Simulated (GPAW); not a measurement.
# Calculated records

### Work function of 1T-MnSeTe monolayer at several levels

The cell holds 3 atoms: 1 Te, 1 Mn and 1 Se. Cell: a = 3.626 Å, b = 3.626 Å, c = 18.988 Å, α = 90.0°, β = 90.0°, γ = 120.0°. Vacuum lies along c.

```
method                              : GPAW, PAW setups; slab in vacuum (and 2 further levels or steps)
program                             : GPAW 26.7.0
settings of one run                 : mode pw, cutoff 400 eV, PBE, k mesh (9, 9), fermi-dirac smearing, smearing width 0.05 eV, nbands 160, dipole on, probe 5.8 Å, vac 8 Å, collinear spin, starting moments 0 4 0 μB
cost                                : 10 runs, 24 min in all on 1 thread of Arm Neoverse V1, shared host (the runs of this entry)
notes                               : The relaxation of atoms and cell ran in a fully periodic cell without the dipole layer, so the atoms of this polar layer felt a small spurious field. One magnetic start was tried; another order may lie lower. The layer’s cell and atoms come from the relaxation; spin-orbit coupling and temperature are left out.
work function, upper and lower face : 5.077 and 4.481 eV
dipole along the normal             : -0.0376 e Å
```

With plane waves and PBE the work function is 5.08 eV on the upper face and 4.48 eV on the lower. The two faces differ by 0.60 eV, the step that the slab's dipole makes (e p/(ε0 A) gives 0.60 eV), so the dipole layer is needed.

[Logs are printed without paths, hosts, clocks, repeated set-up lines and the standing remarks that a program may print on its own settings, such as how far it seeks lower states.]

[Hosts, paths, dates, database ids (printed as entryN), source tags and the programs' standing remarks are cut or masked in the printed files.]
